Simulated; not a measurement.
## A defect in a wire: V wire along [111], 2 atoms a period, vacancy of one V

Aim: how much does this defect scatter, and at which energies?

Main program and level: unnamed code; DFT PBE, plane waves, PAW; relaxation of a wire's period, in the first sound run; inputs show where later runs differ.

### 1. The starting structure

The cell holds 2 atoms: 2 V. Its edges and angles: a = 8.914 Å, b = 8.021 Å, c = 2.589 Å, α = 90.0°, β = 90.0°, γ = 90.0°. Vacuum lies along a and b. The structure's axis is c.

### 2. Relaxing the period

Band widths follow the bond lengths, so the wire is relaxed first. The atoms and the third cell vector are free; the box across stays fixed as vacuum. Moments are seeded so that a magnetic state can form if it lies lower. A Fermi-Dirac smearing is set since the result may be a metal. The pressure printed is a third of the stress's trace over the whole box, vacuum included; only the stress along the axis is relaxed.

Input file input.yaml:

```yaml
crystal:
  lattice:
    - [8.914, 0.0, 0.0]
    - [0.0, 8.021, 0.0]
    - [0.0, 0.0, 2.5894159573]
  atoms:
    - { symbol: V, position: [0.381422481, 0.423887296, 0.0], spin: 2.4 }
    - { symbol: V, position: [0.618605483, 0.576070613, 0.666666667], spin: 2.4 }
magnetization:
  spin_polarized: true
kpoints:
  mp_grid: { grid: [1, 1, 31] }
scf:
  occupations: { method: fermi_dirac, width: 0.05 }
hamiltonian:
  xc: pbe
relax:
  cell: { fix: [a, b, alpha, beta, gamma] }
  max_steps: 60
```

The run is started by

```
dft run input.yaml --threads 8 --pin off --max-ram 16384MiB --backend cpu --events-out ev --progress --plain --runs-dir out
```

Numbers of over 12 decimals in the logs are rounded to 6 here.

What it wrote:

```text
Engine: dft, aarch64-unknown-linux-gnu
Pseudopotentials: kind: paw
Pseudopotential: V, paw, valence charge 13, recommended cutoff 420 eV (normal), V.paw
Functional definition: PBE
  parameter kappa = 0.804
  parameter beta = 0.066725
  exchange = pbe_x(kappa = kappa, mu = beta*pi^2/3)
  correlation = pbe_c(beta = beta)
Crystal: 2 atoms, lattice volume = 185.141 Å³
Basis set: ecut = 420 eV, 3639 PW (Γ), exchange–correlation on 120×108×36 points (8 copies of the dense FFT grid, shifted against one another)
Bands: 20, of which v1, the nominal top of the filled ones, is band 13 counted from 1 (12 counted from 0)
Symmetry: 2 space group operations
Space group: P-1 (ITA 2), of the structure as read, at distance tolerance 5.7e-5 Å
Magnetic group: BNS 2.4 (UNI 4), of the structure as read, at distance tolerance 5.7e-5 Å
k-points: 16 of 31
Non-local potential: V, projectors of the file, l = 0: 3, l = 1: 2, l = 2: 3, l = 3: 1
PAW form: soft (Blöchl's): semilocal exchange-correlation on the pseudo side does not see the compensation charge
PAW one-centre angular grid: V, 590 points (default); XC on 64 Gauss nodes
Initial density: superposition of atomic densities (neutral atoms: chi_scale 0, normalization atom)
Starting moments: Σ|m| = 4.8 μB on 2 of 2 sites
Initial wavefunctions: pseudopotential atomic-orbital guess
Functional: x = pbe(κ = 0.804, μ = 0.219515), c = pbe(β = 0.066725)
SCF iter   1: F=—  HF=-5817.800655 eV  |F-HF|=—  |Δ(HF+E_count)|=         —  Δρ=2.07e-2 (↑1.22e-2 ↓2.07e-2)  dr2=5.88e0  dr2_m=1.54e-1  M=4.580 μB ∫|m|=4.580 μB  β_m=0.30  ethr=3.10e-3  ⟨swp⟩=6.2  Hψ=3011  notcnv=0
Mixer restart at iter 1: flushing history
preconditioner: auto → LDOS  [metal: Δε(μ)=0.017 eV  Ē_g=2.967 eV  σ=0.050 eV  W_gap=0.08  n_scr=20 (ndim 8)  ℏωp=8.6 eV  f_vac=0.549  D(μ)=7.51/eV (n_scr^D=58)]
spin=Collinear: LDOS preconditioning applied to the charge; magnetization (m = ρ↑ − ρ↓) channel mixes plain (no charge-response kernel on spin).
SCF iter   2: F=—  HF=-5817.587955 eV  |F-HF|=—  |Δ(HF+E_count)|=   2.13e-1  Δρ=1.27e-2 (↑7.46e-3 ↓1.27e-2)  dr2=1.93e0  dr2_m=6.74e-2  M=4.830 μB ∫|m|=4.830 μB  β_m=0.49  ethr=3.10e-3  ⟨swp⟩=2.1  Hψ=1254  notcnv=0  defer=22
SCF iter   3: F=—  HF=-5817.966853 eV  |F-HF|=—  |Δ(HF+E_count)|=   3.79e-1  Δρ=4.78e-3 (↑4.78e-3 ↓3.43e-3)  dr2=6.19e-2  dr2_m=1.93e-2  M=5.234 μB ∫|m|=5.234 μB  β_m=0.63  ethr=3.10e-3  ⟨swp⟩=2.8  Hψ=1143  notcnv=0  defer=22
SCF iter   4: F=—  HF=-5818.142800 eV  |F-HF|=—  |Δ(HF+E_count)|=         —  Δρ=7.16e-3 (↑7.16e-3 ↓5.54e-3)  dr2=2.12e-2  dr2_m=6.25e-2  M=5.907 μB ∫|m|=5.907 μB  β_m=0.63  ethr=2.38e-4  ⟨swp⟩=2.3  Hψ=1157  notcnv=0  defer=22
Mixer restart at iter 4: flushing history
SCF iter   5: F=—  HF=-5818.177478 eV  |F-HF|=—  |Δ(HF+E_count)|=   3.47e-2  Δρ=4.74e-3 (↑4.74e-3 ↓4.38e-3)  dr2=7.05e-3  dr2_m=3.17e-2  M=6.152 μB ∫|m|=6.152 μB  β_m=0.65  ethr=8.14e-5  ⟨swp⟩=2.1  Hψ=1043  notcnv=0  defer=23
SCF iter   6: F=—  HF=-5818.210710 eV  |F-HF|=—  |Δ(HF+E_count)|=   3.32e-2  Δρ=2.53e-3 (↑2.53e-3 ↓1.19e-3)  dr2=8.65e-3  dr2_m=4.67e-3  M=6.485 μB ∫|m|=6.485 μB  β_m=0.70  ethr=2.71e-5  ⟨swp⟩=2.0  Hψ=1234  notcnv=0  defer=24
SCF iter   7: F=—  HF=-5818.208738 eV  |F-HF|=—  |Δ(HF+E_count)|=   1.97e-3  Δρ=2.19e-3 (↑2.19e-3 ↓1.88e-3)  dr2=1.62e-3  dr2_m=6.46e-3  M=6.516 μB ∫|m|=6.516 μB  β_m=0.70  ethr=2.71e-5  ⟨swp⟩=2.1  Hψ=1173  notcnv=0  defer=24
SCF iter   8: F=—  HF=-5818.209140 eV  |F-HF|=—  |Δ(HF+E_count)|=   4.01e-4  Δρ=3.06e-4 (↑3.06e-4 ↓2.33e-4)  dr2=5.84e-5  dr2_m=1.07e-4  M=6.496 μB ∫|m|=6.496 μB  β_m=0.83  ethr=6.21e-6  ⟨swp⟩=2.5  Hψ=1025  notcnv=0  defer=24
SCF iter   9: F=—  HF=-5818.209258 eV  |F-HF|=—  |Δ(HF+E_count)|=   1.19e-4  Δρ=2.64e-4 (↑2.64e-4 ↓2.04e-4)  dr2=2.07e-5  dr2_m=8.49e-5  M=6.497 μB ∫|m|=6.497 μB  β_m=0.91  ethr=2.25e-7  ⟨swp⟩=2.0  Hψ=1022  notcnv=0  defer=24
SCF iter  10: F=—  HF=-5818.209282 eV  |F-HF|=—  |Δ(HF+E_count)|=   2.41e-5  Δρ=1.81e-4 (↑1.81e-4 ↓1.56e-4)  dr2=1.10e-5  dr2_m=4.42e-5  M=6.500 μB ∫|m|=6.500 μB  β_m=0.96  ethr=7.96e-8  ⟨swp⟩=2.5  Hψ=969  notcnv=0  defer=24
SCF iter  11: F=—  HF=-5818.209291 eV  |F-HF|=—  |Δ(HF+E_count)|=   8.66e-6  Δρ=9.58e-5 (↑9.58e-5 ↓6.93e-5)  dr2=2.87e-6  dr2_m=1.07e-5  M=6.503 μB ∫|m|=6.504 μB  β_m=0.91  ethr=4.23e-8  ⟨swp⟩=2.5  Hψ=941  notcnv=0  defer=24
SCF iter  12: F=—  HF=-5818.209290 eV  |F-HF|=—  |Δ(HF+E_count)|=   6.39e-7  Δρ=1.98e-5 (↑1.98e-5 ↓1.85e-5)  dr2=2.10e-7  dr2_m=5.74e-7  M=6.505 μB ∫|m|=6.505 μB  β_m=0.89  ethr=1.10e-8  ⟨swp⟩=2.5  Hψ=1058  notcnv=0  defer=24
SCF iter  13: F=—  HF=-5818.209290 eV  |F-HF|=—  |Δ(HF+E_count)|=   9.23e-8  Δρ=3.05e-6 (↑2.33e-6 ↓3.05e-6)  dr2=1.14e-8  dr2_m=1.08e-8  M=6.505 μB ∫|m|=6.505 μB  β_m=0.94  ethr=8.07e-10  ⟨swp⟩=2.5  Hψ=946  notcnv=0  defer=24
SCF iter  14: F=-5818.209290 eV  HF=-5818.209290 eV  |F-HF|=4.37e-10  |Δ(HF+E_count)|=   8.39e-9  Δρ=4.11e-7 (↑4.11e-7 ↓3.89e-7)  dr2=1.00e-9  dr2_m=4.50e-11  M=6.505 μB ∫|m|=6.505 μB  ethr=4.38e-11  ⟨swp⟩=1.5  Hψ=1947  notcnv=0
SCF 1 converged in 14 iterations: F = -5818.209290 eV  dr2 = 1.00e-9
  greatest PAW one-centre occupation: 1.000 electrons in one spin orbital (limit 2), on the V atom at site 1 (counted from 0), in its partial waves of l = 0
relax step   1: F+E_penalty+E_count = -5818.20929015 eV  Δ(F+E_penalty+E_count) = +0.000e0 eV  max|allowed force component| = 3.663e-1 eV/Å  Δτ_max = 0.0000 Å  P = -0.310 GPa  Ω = 185.141 Å³  fix = [a, b, alpha, beta, gamma]  reactions: a -0.590, b -0.272 GPa; alpha +0.096, beta +0.163, gamma +0.396 GPa/rad  (14 SCF iters, dr2 threshold 1.00e-7 eV, accepted)
Crystal: 2 atoms, lattice volume = 185.223 Å³
Initial density: handed on by an earlier stage of this run
Starting moments: Σ|m| = 4.8 μB on 2 of 2 sites; this step starts from the density that it was given
Initial wavefunctions: those handed on with the density
SCF iter   1: F=—  HF=-5818.740869 eV  |F-HF|=—  |Δ(HF+E_count)|=         —  Δρ=3.54e-2 (↑3.54e-2 ↓3.02e-2)  dr2=8.14e-1  dr2_m=1.74e0  M=3.808 μB ∫|m|=3.828 μB  β_m=0.30  ethr=3.10e-3  ⟨swp⟩=6.3  Hψ=2595  notcnv=0
preconditioner: auto → LDOS  [metal: Δε(μ)=0.014 eV  Ē_g=2.686 eV  σ=0.050 eV  W_gap=0.07  n_scr=20 (ndim 8)  ℏωp=8.6 eV  f_vac=0.609  D(μ)=6.78/eV (n_scr^D=46)]
spin=Collinear: LDOS preconditioning applied to the charge; magnetization (m = ρ↑ − ρ↓) channel mixes plain (no charge-response kernel on spin).
[...]
relax step  15: F+E_penalty+E_count = -5820.04649333 eV  Δ(F+E_penalty+E_count) = -1.254e-4 eV  max|allowed force component| = 2.817e-3 eV/Å  Δτ_max = 0.0102 Å  P = -0.108 GPa  Ω = 189.348 Å³  energy of the carried Pulay correction = -2.525e-4 eV  fix = [a, b, alpha, beta, gamma]  reactions: a -0.103, b -0.222 GPa; alpha -0.010, beta -0.017, gamma -0.005 GPa/rad  (11 SCF iters, accepted)
relax step  16: F+E_penalty+E_count = -5820.04655508 eV  Δ(F+E_penalty+E_count) = -6.175e-5 eV  max|allowed force component| = 1.031e-2 eV/Å  Δτ_max = 0.0133 Å  P = -0.114 GPa  Ω = 189.391 Å³  energy of the carried Pulay correction = -2.550e-4 eV  fix = [a, b, alpha, beta, gamma]  reactions: a -0.107, b -0.226 GPa; alpha -0.019, beta -0.025, gamma -0.001 GPa/rad  (10 SCF iters, accepted)
relax step  17: F+E_penalty+E_count = -5820.03912420 eV  Δ(F+E_penalty+E_count) = +7.431e-3 eV  max|allowed force component| = 4.080e-1 eV/Å  Δτ_max = 0.1465 Å  P = -0.470 GPa  Ω = 189.697 Å³  energy of the carried Pulay correction = -2.731e-4 eV  fix = [a, b, alpha, beta, gamma]  (12 SCF iters, dr2 threshold 6.64e-9 eV, rejected (line search))
relax step  18: F+E_penalty+E_count = -5820.04675687 eV  Δ(F+E_penalty+E_count) = -2.018e-4 eV  max|allowed force component| = 3.239e-3 eV/Å  Δτ_max = 0.0292 Å  P = -0.110 GPa  Ω = 189.367 Å³  energy of the carried Pulay correction = -2.536e-4 eV  fix = [a, b, alpha, beta, gamma]  reactions: a -0.103, b -0.227 GPa; alpha -0.010, beta -0.010, gamma -0.003 GPa/rad  (11 SCF iters, accepted)
Initial wavefunctions: pseudopotential atomic-orbital guess (no wavefunctions were taken with the density)
iter 1 solved again at ethr=3.84e-7 eV; its pass at ethr=3.10e-3 eV (dr2=9.99e-5 eV) is discarded
SCF iter   1: F=—  HF=-5820.046119 eV  |F-HF|=—  |Δ(HF+E_count)|=         —  Δρ=2.83e-5 (↑2.83e-5 ↓2.83e-5)  dr2=2.20e-6  dr2_m=4.71e-12  M=0.000 μB ∫|m|=0.000 μB  β_m=0.65  ethr=3.84e-7  ⟨swp⟩=3.2  Hψ=4852  notcnv=0
preconditioner: auto → Resta (q_TF=auto, 1.960 Å⁻¹)  ε∞=6.5  [insulator: Δε(μ)=0.131 eV  Ē_g=3.654 eV  σ=0.050 eV  W_gap=0.57  n_scr=20 (ndim 8)  ℏωp=8.5 eV  f_vac=0.650  D(μ)=1.79/eV (n_scr^D=8)  ε∞_Penn≈6.5  vacuum switching on, ρ_ref=9.7e-4 e/Å³]
spin=Collinear: Resta preconditioning applied to the charge; magnetization (m = ρ↑ − ρ↓) channel mixes plain (no charge-response kernel on spin).
SCF iter   2: F=—  HF=-5820.046849 eV  |F-HF|=—  |Δ(HF+E_count)|=   7.31e-4  Δρ=1.03e-5 (↑1.03e-5 ↓1.03e-5)  dr2=2.05e-7  dr2_m=2.02e-12  M=0.000 μB ∫|m|=0.000 μB  β_m=0.50  ethr=8.46e-9  ⟨swp⟩=2.9  Hψ=1032  notcnv=0
SCF iter   3: F=—  HF=-5820.047017 eV  |F-HF|=—  |Δ(HF+E_count)|=   1.68e-4  Δρ=5.38e-6 (↑5.37e-6 ↓5.38e-6)  dr2=1.25e-7  dr2_m=1.12e-12  M=0.000 μB ∫|m|=0.000 μB  β_m=0.71  ethr=7.89e-10  ⟨swp⟩=2.8  Hψ=944  notcnv=0
SCF iter   4: F=—  HF=-5820.047093 eV  |F-HF|=—  |Δ(HF+E_count)|=   7.59e-5  Δρ=2.14e-6 (↑2.13e-6 ↓2.14e-6)  dr2=7.50e-8  dr2_m=4.17e-13  M=0.000 μB ∫|m|=0.000 μB  β_m=0.83  ethr=4.81e-10  ⟨swp⟩=2.9  Hψ=950  notcnv=0
SCF iter   5: F=—  HF=-5820.047107 eV  |F-HF|=—  |Δ(HF+E_count)|=   1.38e-5  Δρ=1.05e-6 (↑1.05e-6 ↓1.05e-6)  dr2=2.33e-8  dr2_m=1.04e-13  M=0.000 μB ∫|m|=0.000 μB  β_m=0.92  ethr=2.89e-10  ⟨swp⟩=2.6  Hψ=894  notcnv=0
SCF iter   6: F=—  HF=-5820.047109 eV  |F-HF|=—  |Δ(HF+E_count)|=   2.05e-6  Δρ=3.87e-7 (↑3.84e-7 ↓3.87e-7)  dr2=4.00e-9  dr2_m=1.47e-14  M=0.000 μB ∫|m|=0.000 μB  β_m=0.96  ethr=8.96e-11  ⟨swp⟩=2.2  Hψ=886  notcnv=0
SCF iter   7: F=—  HF=-5820.047109 eV  |F-HF|=—  |Δ(HF+E_count)|=   5.67e-8  Δρ=1.08e-7 (↑1.08e-7 ↓1.08e-7)  dr2=1.93e-10  dr2_m=5.04e-16  M=0.000 μB ∫|m|=0.000 μB  β_m=0.97  ethr=1.54e-11  ⟨swp⟩=2.5  Hψ=982  notcnv=0
SCF iter   8: F=—  HF=-5820.047112 eV  |F-HF|=—  |Δ(HF+E_count)|=   3.15e-6  Δρ=1.05e-7 (↑1.05e-7 ↓1.05e-7)  dr2=1.21e-10  dr2_m=1.08e-16  M=0.000 μB ∫|m|=0.000 μB  β_m=0.99  ethr=1.00e-12  ⟨swp⟩=3.9  Hψ=1336  notcnv=0
SCF iter   9: F=—  HF=-5820.047112 eV  |F-HF|=—  |Δ(HF+E_count)|=   9.11e-9  Δρ=5.31e-8 (↑5.31e-8 ↓5.30e-8)  dr2=5.35e-11  dr2_m=3.65e-17  M=0.000 μB ∫|m|=0.000 μB  β_m=0.99  ethr=1.00e-12  ⟨swp⟩=2.1  Hψ=812  notcnv=0
SCF iter  10: F=-5820.047112 eV  HF=-5820.047112 eV  |F-HF|=3.64e-11  |Δ(HF+E_count)|=   2.68e-9  Δρ=1.20e-8 (↑1.20e-8 ↓1.20e-8)  dr2=3.14e-12  dr2_m=2.59e-18  M=0.000 μB ∫|m|=0.000 μB  ethr=1.00e-12  ⟨swp⟩=4.2  Hψ=2525  notcnv=0
the starting moments were not kept: the SCF closed with an absolute magnetisation of 5.7e-9 μB, where they sum to 4.8 μB in size (2 sites). That is at most 0.1 of that sum. Measured as dr2_m measures the in/out step, that magnetisation stands 2.6e-18 eV from none, at or under the dr2_threshold of 2.0e-11 eV: it is no larger than a step whose dr2_m would equal this threshold.
SCF 19 converged in 10 iterations: F = -5820.047112 eV  dr2 = 3.14e-12
relax step  19: F+E_penalty+E_count = -5820.04711184 eV  Δ(F+E_penalty+E_count) = -3.550e-4 eV  max|allowed force component| = 3.661e-3 eV/Å  Δτ_max = 0.0000 Å  P = -0.107 GPa  Ω = 189.367 Å³  fix = [a, b, alpha, beta, gamma]  reactions: a -0.100, b -0.225 GPa; alpha -0.009, beta -0.009, gamma -0.003 GPa/rad  stress off target by 2.86e-3 GPa on what of the cell is left free  SCF on the basis re-selected at this cell (its energy is not comparable with the rows above)  (10 SCF iters)
basis re-selected at this cell: Δ(F+E_penalty+E_count) = -3.550e-4 eV, ΔP = +0.003 GPa vs the last step (what re-selecting the basis moved, of the pressure what is left beyond the Pulay correction that the steps carried, after the strain that the cell walked since its last selection, with what the two solves' SCF thresholds leave and, on support functions, any second-order correction that the steps lacked; it is no m [...]
SCF converged after 10 iterations
Magnetization: 0.0000 μB (13.0000 up, 13.0000 down)
Absolute magnetization: 0.0000 μB (∫|ρ↑−ρ↓|, with the PAW one-centre terms)
Spin contamination: 0.0000 ħ² per cell (⟨S²⟩ above its minimum at these occupations)
Per-site moments (μB) at R_I (Å): [(-5.282868896415069e-10, 0.738716), (-5.282869394287388e-10, 0.738716)]
Free energy (F): -5820.047112 eV
Harris-Foulkes:  -5820.047112 eV  (|F-HF|=3.64e-11)
Internal energy: -5820.031452 eV  (E = F + TS)
E sigma→0 (E₀):  -5820.039282 eV
Entropy (-TS):   -0.015660 eV (-7.830 meV/atom)
Fermi energy:    -0.522674 eV
--- Per-component energies (eV) ---
  E_band       = -731.153628
  E_kinetic    = 678.352679
  E_local      = -7776.882212  (includes V_loc(G=0)·N_el)
  E_nonlocal   = -76.213602
  E_hartree    = 3591.346085
  E_xc         = -256.073782
  E_vxc        = -324.172281  (∫ρ·V_xc dr)
  E_paw        = -2237.112187  (= ΣΔE_a)
  E_vpaw       = -414.930968  (= ΣTr[D̂ρ^β])
  E_aug_tail   = 0.000544  (compensation charges beyond the density's cutoff)
  E_ewald      = 256.551024
  E_smearing   = -0.015660  (= −TS)
  E_closure    = -0.000000  (closes the sum)
  Σ components = -5820.047112   (vs F -5820.047112, Δ=0.00e0)
--- Forces (eV/Å), atoms counted from 1 ---
  atom   1  V      0.00366093    -0.00155561     0.00222482
  atom   2  V     -0.00366093     0.00155561    -0.00222482
  max |Σ_I F_I| component: 0.00e0 eV/Å
--- Stress (GPa, compression-positive) ---
       -0.100013       0.003102       0.008899
        0.003102      -0.224554       0.008927
        0.008899       0.008927       0.002862
  P = ⅓ Tr σ = -0.1072 GPa (-1.072 kbar)
--- Relaxed structure (18 steps of the walk, 14 accepted, 1 SCFs on fresh bases) ---
  F+E_penalty+E_count = -5820.04711184 eV   max|allowed force component| = 3.661e-3 eV/Å   (the final SCF, on the basis selected at the relaxed cell)
  cell:  # Å, volume = 189.3667 Å³
    - [8.914, 0, 0]
    - [0, 8.021, 0]
    - [0, 0, 2.648515]
  atoms:
    - { symbol: V, position: [0.433670, 0.432535, 0.182597] }
    - { symbol: V, position: [0.566358, 0.567422, 0.484070] }
```

Elapsed: 35 s, on 8 threads of Arm Neoverse V1, shared host; peak memory 0.7 GiB.

Step by step:

| step | energy less that of the first step (eV) | largest force component (eV/Å) | pressure (GPa) | volume (Å³) |
| --- | --- | --- | --- | --- |
| 1 | 0.0000 | 0.3663 | -0.31 | 185.14 |
| 2 | -0.2350 | 1.6659 | -2.86 | 185.22 |
| 3 | -1.1971 | 1.5286 | -1.29 | 176.22 |
| 4 | -1.1423 | 1.9601 | 2.65 | 174.54 |
| 5 | -1.4415 | 0.3377 | 0.18 | 177.64 |
| 6 | -1.4723 | 0.6554 | 0.69 | 180.98 |
| 7 | -1.5980 | 1.2879 | 0.52 | 183.67 |
| 8 | -1.2659 | 5.9027 | 3.83 | 188.91 |
| 9 | -1.7526 | 0.8870 | 0.08 | 184.70 |
| 10 | -1.8254 | 0.4157 | -0.47 | 189.33 |
| 11 | -1.8326 | 0.1496 | -0.07 | 187.12 |
| 12 | -1.8363 | 0.1387 | -0.22 | 189.31 |
| 13 | -1.8371 | 0.0332 | -0.11 | 189.27 |
| 14 | -1.8370 | 0.0567 | -0.12 | 189.64 |
| 15 | -1.8372 | 0.0028 | -0.11 | 189.35 |
| 16 | -1.8373 | 0.0103 | -0.11 | 189.39 |
| 17 | -1.8298 | 0.4080 | -0.47 | 189.70 |
| 18 | -1.8375 | 0.0032 | -0.11 | 189.37 |
| 19* | -1.8378 | 0.0037 | -0.11 | 189.37 |

Relaxation steps marked * repeat the geometry before them on a plane-wave basis chosen anew for their cell, so energy and pressure can jump there. Relaxation steps 4, 8, 14, 17 were tried and not accepted.

Forces are held to the 2 operations that the run works with; a distortion that breaks them can't arise in this run.

| cell as run | before | after | change |
| --- | --- | --- | --- |
| c (Å) | 2.589 | 2.649 | +2.3 % |

The atoms that moved most (Å, along periodic axes as changes of fractional coordinates times the final cell, across vacuum about the mean position):

```
atom      dx      dy      dz  length
  V1   0.466   0.069   0.484   0.675
  V2  -0.466  -0.069  -0.484   0.675
```

Final coordinates:

```xyz
2
Lattice="8.9140 0.0000 0.0000 0.0000 8.0210 0.0000 0.0000 0.0000 2.6485" Properties=species:S:1:pos:R:3
V     3.8657    3.4694    0.4836
V     5.0485    4.5513    1.2821
```

Numbers from this step:

| Item | Value |
| --- | --- |
| energy at zero smearing | -5820.0393 eV |
| cell length along the wire | 2.649 Å |

The cell's length comes to 2.649 Å with no moment.

(Continued in part 2 of 4.)

[Logs are printed without paths, hosts, clocks, repeated set-up lines and the standing remarks that a program may print on its own settings, such as how far it seeks lower states.]

[Hosts, paths, dates, database ids (printed as entryN), source tags and the programs' standing remarks are cut or masked in the printed files.]
